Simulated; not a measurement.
# Simulated STM of Rh(100)-(2x1)-Pb surface alloy, part 2 of 3

What would an STM show on Rh(100)-(2x1)-Pb surface alloy at several biases?

Plane-wave DFT, PBE, built-in PAW (the session's first sound run).

So far, work function, upper face (eV): step 2 (relaxation) 4.04.

## 3. Band densities for the images

This step: plane-wave DFT, PBE, built-in PAW; Tersoff-Hamann images.

In the Tersoff-Hamann model the current follows the density of the states between the Fermi level and the bias, at the tip's place. That density is a faint tail, so the mesh is dense, empty bands are added and converged tightly, and narrow windows give the spectrum.

input.yaml reads:

```yaml
crystal:
  lattice:
    - [5.374011537, 0.0, 0.0]
    - [0.0, 2.6870057685, 0.0]
    - [0.0, 0.0, 23.064]
  atoms:
    - { symbol: Rh, position: [0.25, 0.5, 0.3685397156] }
    - { symbol: Rh, position: [0.75, 0.5, 0.3685397156] }
    - { symbol: Rh, position: [0.0, 0.0, 0.4509191814] }
    - { symbol: Rh, position: [0.5, 0.0, 0.4509191814] }
    - { symbol: Rh, position: [0.25207565, 0.5, 0.5336030681] }
    - { symbol: Rh, position: [0.74792435, 0.5, 0.5336030681] }
    - { symbol: Rh, position: [0.0, 0.0, 0.6156158216] }
    - { symbol: Pb, position: [0.5, 0.0, 0.6404794686] }
kpoints:
  mp_grid: { grid: [12, 22, 1] }
hamiltonian:
  xc: pbe
scf:
  occupations: { method: fermi_dirac, width: 0.05 }
  convergence: { dr2_threshold: 1.0e-09 }
  n_extra_bands: 18
efield:
  axis: 3
  dipole_correction: true
  ramp_position: 0.97
  ramp_width: 0.06
output:
  band_densities:
    - { e_range: [-0.3, 0] }
    - { e_range: [-1.0, 0] }
    - { e_range: [-2.0, 0] }
    - { e_range: [0, 0.3] }
    - { e_range: [0, 1.0] }
    - { e_range: [0, 2.0] }
    - { e_range: [-2.0, -1.8] }
    - { e_range: [-1.8, -1.6] }
    - { e_range: [-1.6, -1.4] }
    - { e_range: [-1.4, -1.2] }
    - { e_range: [-1.2, -1.0] }
    - { e_range: [-1.0, -0.8] }
    - { e_range: [-0.8, -0.6] }
    - { e_range: [-0.6, -0.4] }
    - { e_range: [-0.4, -0.2] }
    - { e_range: [-0.2, 0.0] }
    - { e_range: [0.0, 0.2] }
    - { e_range: [0.2, 0.4] }
    - { e_range: [0.4, 0.6] }
    - { e_range: [0.6, 0.8] }
    - { e_range: [0.8, 1.0] }
    - { e_range: [1.0, 1.2] }
    - { e_range: [1.2, 1.4] }
    - { e_range: [1.4, 1.6] }
    - { e_range: [1.6, 1.8] }
    - { e_range: [1.8, 2.0] }
  band_residual_tolerance: 0.0001
  dos: { projected: true, e_range: [-5, 4] }
  write_potential: true
  write_density: true
  volumetric_format: npy
```

Started as:

```
> dft run input.yaml --threads 2 --pin off --max-ram 3072MiB --backend cpu --events-out ev --progress --plain --runs-dir out
```

Numbers of over 12 decimals in the logs are rounded to 6 here.

The log of the run:

```text
[...]
Crystal: 8 atoms, lattice volume = 333.044 Å³
Basis set: ecut = 420 eV, 6525 PW (Γ)
Bands: 85, of which v1, the nominal top of the filled ones, is band 67 counted from 1 (66 counted from 0)
Symmetry: 4 space group operations
[...]
k-points: 84 of 264
[...]
SCF iter   1: F=—  HF=-56723.082835 eV  |F-HF|=—  |Δ(HF+E_count)|=         —  Δρ=1.18e-2  dr2=4.71e0  ethr=1.77e-3  p=0.111 e·Å  D=6.01e-2 V/Å  ΔV_dip=-1.39 eV  dr2_dipole=1.69e0  V_vac-E_F(+/−)=3.46/4.84 eV  ⟨swp⟩=8.3  Hψ=33732  notcnv=0  defer=252
[...]
SCF iter  11: F=-56722.981996 eV  HF=-56722.981996 eV  |F-HF|=4.51e-9  |Δ(HF+E_count)|=   1.36e-8  Δρ=4.06e-7  dr2=9.81e-10  ethr=1.00e-12  p=0.076 e·Å  D=4.15e-2 V/Å  ΔV_dip=-0.96 eV  dr2_dipole=2.40e-11  V_vac-E_F(+/−)=4.06/5.01 eV  ⟨swp⟩=16.9  Hψ=34525  notcnv=0
SCF 1 converged in 11 iterations: F = -56722.981996 eV  dr2 = 9.81e-10
[...]
WARN: The output density's exchange-correlation potential varies sharply where the density is thin. Do not read a vacuum level from v_tot or v_xc, or from such a field of the output density. On a cell that repeats whose density bears no net charge and no dipole along the vacuum's axis use v_es (v_loc + v_h of the components); under efield.dipole_correction with no amplitude use v_es + v_field, which holds any externa [...]
SCF converged after 11 iterations
Free energy (F): -56722.981996 eV
[...]
Internal energy: -56722.893050 eV  (E = F + TS)
E sigma→0 (E₀):  -56722.937523 eV
Entropy (-TS):   -0.088946 eV (-11.118 meV/atom)
Fermi energy:    4.582190 eV
Dipole field:    D = 0.041554 V/Å  (p = 0.076481 e·Å, saw-weighted, corrected)
Work function:   Φ+ = 4.0564 eV   Φ− = 5.0148 eV
[...]
--- Band table (eV; the first three rows and the last of 84) ---
  k-point 0: bands = [... 63 lower, 3.9799, 4.4141, 4.4429, 4.7556, 4.8605, 5.0842, 5.1046, 5.2018, ... 14 higher]
  k-point 1: bands = [... 63 lower, 4.0600, 4.3768, 4.4460, 4.6102, 4.6884, 4.9596, 5.1215, 5.1560, ... 14 higher]
  k-point 2: bands = [... 63 lower, 4.1741, 4.2325, 4.3242, 4.3960, 4.5342, 4.9202, 5.0147, 5.0607, ... 14 higher]
  k-point 83: bands = [... 63 lower, 4.4335, 4.6526, 4.6902, 4.8863, 5.1463, 5.2102, 5.3154, 7.7512, ... 14 higher]
--- Band densities, each state counted as filled ---
  window                                       electrons  max residual (eV)  cut levels
  e_range: [-0.3, 0]                            3.310606             5.2e-6           0
  e_range: [-1, 0]                             13.007576             5.2e-6           0
  e_range: [-2, 0]                             24.454545             5.2e-6           0
  e_range: [0, 0.3]                             3.378788             1.9e-5           0
  e_range: [0, 1]                              10.212121             5.0e-5           0
  e_range: [0, 2]                              13.318182             5.0e-5           0
  e_range: [-2, -1.8]                           2.151515             3.0e-6           0
  e_range: [-1.8, -1.6]                         2.257576             3.1e-6           0
  e_range: [-1.6, -1.4]                         2.295455             2.9e-6           0
  e_range: [-1.4, -1.2]                         2.265152             3.1e-6           0
  e_range: [-1.2, -1]                           2.477273             3.2e-6           0
  e_range: [-1, -0.8]                           2.462121             3.0e-6           0
  e_range: [-0.8, -0.6]                         2.659091             3.0e-6           0
  e_range: [-0.6, -0.4]                         3.083333             3.2e-6           0
  e_range: [-0.4, -0.2]                         2.446970             3.2e-6           0
  e_range: [-0.2, 0]                            2.356061             5.2e-6           0
  e_range: [0, 0.2]                             2.121212             1.9e-5           0
  e_range: [0.2, 0.4]                           2.560606             2.7e-5           0
  e_range: [0.4, 0.6]                           2.681818             4.9e-5           0
  e_range: [0.6, 0.8]                           2.053030             5.0e-5           0
  e_range: [0.8, 1]                             0.795455             3.6e-5           0
  e_range: [1, 1.2]                             0.727273             3.8e-5           0
  e_range: [1.2, 1.4]                           0.628788             3.5e-5           0
  e_range: [1.4, 1.6]                           0.727273             3.3e-5           0
  e_range: [1.6, 1.8]                           0.462121             4.9e-5           0
  e_range: [1.8, 2]                             0.560606             4.9e-5           0
```

The job ended after 3.2 min (2 threads of AMD EPYC 7R43, shared host; peak memory 2.4 GiB).

The column dr2 measures how far the density is from self-consistency, as an energy; F and HF (Harris–Foulkes) agree once it is small.

Numbers from this step:

| Quantity | Value |
| --- | --- |
| energy at zero smearing | -56722.9375 eV |
| work function, upper face | 4.056 eV |
| work function, lower face | 5.015 eV |
| dipole along the normal | 0.07648 e·Å |
| decay constant at -0.3 V | 1.157 Å⁻¹ |
| decay constant at -1 V | 1.172 Å⁻¹ |
| decay constant at -2 V | 1.202 Å⁻¹ |
| decay constant at +0.3 V | 1.123 Å⁻¹ |
| decay constant at +1 V | 1.036 Å⁻¹ |
| decay constant at +2 V | 0.9337 Å⁻¹ |
| step between the vacuum levels | -0.9584 eV |

Tip height over the top atom over a1 and a2. Constant current at the density 2.630e-05 e/Å^3, sample bias +0.3 V.

Ten even steps from '_' (3.27 Å) to '@' (3.68 Å):
```
::::::--==**##%%@@@@@@%%##**==--::::
::::::--==++##%%@@@@@@%%##++==--::::
....::::==++##%%@@@@@@%%##++==::::..
......::--++##%%@@@@@@%%##++--::....
......::--++##%%@@@@@@%%##++--::....
____..::--++##%%@@@@@@%%##++--::..__
______..--++**%%@@@@@@%%**++--..____
______..--++**%%@@@@@@%%**++--..____
______..--++**%%@@@@@@%%**++--..____
______..--++**%%@@@@@@%%**++--..____
______..--++**%%@@@@@@%%**++--..____
____..::--++##%%@@@@@@%%##++--::..__
......::--++##%%@@@@@@%%##++--::....
......::--++##%%@@@@@@%%##++--::....
....::::==++##%%@@@@@@%%##++==::::..
::::::--==++##%%@@@@@@%%##++==--::::
::::::--==**##%%@@@@@@%%##**==--::::
::::::--==**##%%@@@@@@%%##**==--::::
```
Columns: a1 from 0 to 0.944; rows upwards: a2 from 0 to 0.944.

Tip height over the top atom over a1 and a2. Constant current at the density 4.650e-04 e/Å^3, sample bias +2 V.

Values in Å, 12 rows by 16 columns, each cell a mean:
```
3.21 3.24 3.30 3.39 3.49 3.59 3.66 3.71 3.72 3.70 3.66 3.58 3.48 3.38 3.29 3.23
3.20 3.23 3.29 3.38 3.49 3.58 3.66 3.70 3.72 3.70 3.65 3.57 3.48 3.37 3.28 3.22
3.19 3.21 3.28 3.37 3.48 3.57 3.65 3.69 3.71 3.69 3.64 3.56 3.47 3.36 3.27 3.21
3.17 3.20 3.27 3.36 3.47 3.56 3.64 3.69 3.70 3.68 3.63 3.55 3.46 3.35 3.26 3.19
3.16 3.19 3.25 3.35 3.46 3.56 3.63 3.68 3.70 3.68 3.62 3.55 3.45 3.34 3.24 3.18
3.15 3.18 3.25 3.35 3.45 3.55 3.63 3.68 3.69 3.67 3.62 3.54 3.44 3.34 3.24 3.18
3.16 3.18 3.25 3.35 3.46 3.55 3.63 3.68 3.69 3.67 3.62 3.55 3.45 3.34 3.24 3.18
3.17 3.19 3.26 3.36 3.46 3.56 3.64 3.68 3.70 3.68 3.63 3.55 3.45 3.34 3.25 3.19
3.18 3.21 3.27 3.37 3.47 3.57 3.65 3.69 3.71 3.69 3.64 3.56 3.46 3.36 3.27 3.20
3.20 3.22 3.29 3.38 3.48 3.58 3.65 3.70 3.72 3.70 3.65 3.57 3.47 3.37 3.28 3.22
3.21 3.23 3.30 3.39 3.49 3.59 3.66 3.71 3.72 3.70 3.65 3.58 3.48 3.38 3.29 3.23
3.21 3.24 3.30 3.39 3.50 3.59 3.66 3.71 3.73 3.71 3.66 3.58 3.48 3.38 3.29 3.23
```
Columns: a1 from 0 to 0.944; rows upwards: a2 from 0 to 0.944.

Tip height over the top atom over a1 and a2. Constant current at the density 7.381e-05 e/Å^3, sample bias -1 V.

Ten even steps from '0' (3.46 Å) to '9' (3.56 Å):
```
554444689998644445
554334579997543345
554333568886533345
443223467876432234
433212356765321233
332111245654211123
322100134543100122
221000134443100012
221000124442100012
221000134443100012
322100134543100122
332111245654211123
433212356765321233
443223467876432234
554333568886533345
554334579997543345
554444689998644445
655444689998644455
```
Columns: a1 from 0 to 0.944; rows upwards: a2 from 0 to 0.944.

Tip height over the top atom over a1 and a2. Constant current at the density 1.102e-04 e/Å^3, sample bias -2 V.

Ten even steps from '_' (3.44 Å) to '@' (3.59 Å):
```
::::::::--==**%%@@@@@@%%**==--::::::
::::::::--==**##@@@@@@##**==--::::::
........::==++##%%@@%%##++==::......
........::--++**%%%%%%**++--::......
....__....::==**######**==::....__..
________..::--++**##**++--::..______
__________..--++******++--..________
__________..--==++**++==--..________
__________..--==++**++==--..________
__________..--==++**++==--..________
__________..--++******++--..________
________..::--++**##**++--::..______
....__....::==**######**==::....__..
........::--++**%%%%%%**++--::......
........::==++##%%@@%%##++==::......
::::::::--==**##@@@@@@##**==--::::::
::::::::--==**%%@@@@@@%%**==--::::::
::::::::--==**%%@@@@@@%%**==--::::::
```
Columns: a1 from 0 to 0.944; rows upwards: a2 from 0 to 0.944.

Density over a1 and a2. Constant height 3.5 Å over the top atom, sample bias +1 V.

Ten even steps from '0' (0.70 × 1e-4 e/Å³) to '9' (1.86 × 1e-4 e/Å³):
```
000124689998642100
000124689998642100
000124689998642100
000124679997642100
000124679997642100
000124578987542100
000124578987542100
000123578987532100
000123578987532100
000123578987532100
000124578987542100
000124578987542100
000124679997642100
000124679997642100
000124689998642100
000124689998642100
000124689998642100
001124689998642110
```
Columns: a1 from 0 to 0.944; rows upwards: a2 from 0 to 0.944.

Table of local density of states 4 A over the top atom by energy, zero at the Fermi level; values in e/(Å³ eV):

```tsv
energy (eV)	mean over the cell	over Pb (atom 8)	over Rh (atom 7)
-1.90	6.7e-6	1.0e-5	3.9e-6
-1.70	9.2e-6	1.3e-5	6.4e-6
-1.50	1.3e-5	1.5e-5	1.2e-5
-1.30	1.3e-5	1.9e-5	9.6e-6
-1.10	1.0e-5	1.3e-5	9.4e-6
-0.90	1.6e-5	1.7e-5	1.8e-5
-0.70	2.9e-5	2.3e-5	3.6e-5
-0.50	2.6e-5	2.4e-5	3.0e-5
-0.30	2.1e-5	2.3e-5	2.2e-5
-0.10	2.3e-5	3.9e-5	1.3e-5
0.10	2.3e-5	3.3e-5	1.6e-5
0.30	3.5e-5	4.6e-5	2.9e-5
0.50	2.7e-5	3.4e-5	2.3e-5
0.70	5.3e-5	8.6e-5	2.9e-5
0.90	7.3e-5	1.1e-4	4.4e-5
1.10	9.0e-5	1.3e-4	5.4e-5
1.30	1.3e-4	2.0e-4	6.8e-5
1.50	1.4e-4	2.0e-4	1.0e-4
1.70	1.2e-4	1.9e-4	7.4e-5
1.90	2.2e-4	3.1e-4	1.5e-4
```

States from 0 to 1 eV. The planar mean of the window's density by height over the top atom:

```tsv
height over the top atom (Å)	planar mean of the window's density (e/Å³)
1.50	0.00609
1.75	0.00388
2.00	0.00241
2.25	0.00148
2.50	9.0e-4
2.75	5.4e-4
3.00	3.3e-4
3.25	2.0e-4
3.50	1.2e-4
3.75	7.1e-5
4.00	4.2e-5
4.25	2.5e-5
4.50	1.5e-5
4.75	8.8e-6
5.00	5.2e-6
5.25	3.1e-6
5.50	1.8e-6
5.75	1.1e-6
6.00	6.5e-7
6.25	3.9e-7
6.50	2.3e-7
6.75	1.4e-7
```

Projected DOS per atom over height of the atomic layer and energy from the Fermi level. Layers: Rh2 Rh2 Rh2 Rh Pb from below.

Ten even steps from '0' (0.16 states/eV) to '9' (2.55 states/eV), each cell a mean:
```
00001
00001
00001
00002
00001
00001
10001
22210
77640
65550
86570
84690
84570
73471
83471
78891
65651
44651
54672
44441
36420
39610
```
Columns: height of the atomic layer (Å) from 8.5 to 14.8 (not evenly spaced); rows upwards: energy from the Fermi level (eV) from -4.97 to 3.92.

Band density in the ca plane at fractional y = 0.000, with atoms of Rh and Pb within 0.2 Å of it.

Values in Å⁻³, 8 rows by 16 columns, each cell a mean:
```
0.00 0.00 0.00 0.08 0.12 0.01 0.01 0.10 0.07 0.01 0.00 0.00 0.00 0.00 0.00 0.00
0.00 0.01 0.00 0.01 0.01 0.00 0.00 0.01 0.01 0.00 0.00 0.00 0.00 0.00 0.00 0.00
0.00 0.01 0.01 0.02 0.02 0.00 0.00 0.00 0.00 0.00 0.00 0.00 0.00 0.00 0.00 0.00
0.00 0.00 0.01 0.12 0.16 0.01 0.00 0.00 0.01 0.01 0.00 0.00 0.00 0.00 0.00 0.00
0.00 0.00 0.01 0.07 0.10 0.01 0.00 0.00 0.01 0.01 0.00 0.00 0.00 0.00 0.00 0.00
0.00 0.01 0.01 0.01 0.01 0.00 0.00 0.00 0.00 0.00 0.00 0.00 0.00 0.00 0.00 0.00
0.00 0.01 0.00 0.02 0.03 0.00 0.00 0.03 0.02 0.00 0.00 0.00 0.00 0.00 0.00 0.00
0.00 0.00 0.01 0.14 0.18 0.01 0.01 0.16 0.11 0.01 0.00 0.00 0.00 0.00 0.00 0.00
```
Columns run along c (16.0 Å, from fractional 0.28 to 0.97 of the cell), rows up along a (5.4 Å). Atoms in or near the plane, at fractional coordinates: Rh at (0.45, 0.00), Rh at (0.45, 0.50), Rh at (0.62, 0.00), Pb at (0.64, 0.50).

Band density in the ca plane at fractional y = 0.000, with atoms of Rh and Pb within 0.2 Å of it.

Ten steps, logarithmic in the rise over the least value, from '0' (0.0 Å⁻³) to '9' (1.3 Å⁻³), each cell a mean:
```
00112112478876310136898753210000000000000000
01122221246653211113676542100000000000000000
01123321123321112111344322100000000000000000
01223321112221112211122221100000000000000000
01122221135542112211111121100000000000000000
00112211356764211111111211110000000000000000
00111112588986310111112221110000000000000000
00111112477876311111102211110000000000000000
01122221246753211211111211110000000000000000
01123321123421112211112221100000000000000000
01223321112221112211233221100000000000000000
01122221234542112112465432100000000000000000
00112222357765211125787653110000000000000000
00111112589986310137999863210000000000000000
```
Columns run along c (16.0 Å, from fractional 0.28 to 0.97 of the cell), rows up along a (5.4 Å). Atoms in or near the plane, at fractional coordinates: Rh at (0.45, 0.00), Rh at (0.45, 0.50), Rh at (0.62, 0.00), Pb at (0.64, 0.50).

(Continued in part 3 of 3.)

[Logs are printed without paths, hosts, clocks, repeated set-up lines and the standing remarks that a program may print on its own settings, such as how far it seeks lower states.]

[Hosts, paths, dates, database ids (printed as entryN), source tags and the programs' standing remarks are cut or masked in the printed files.]
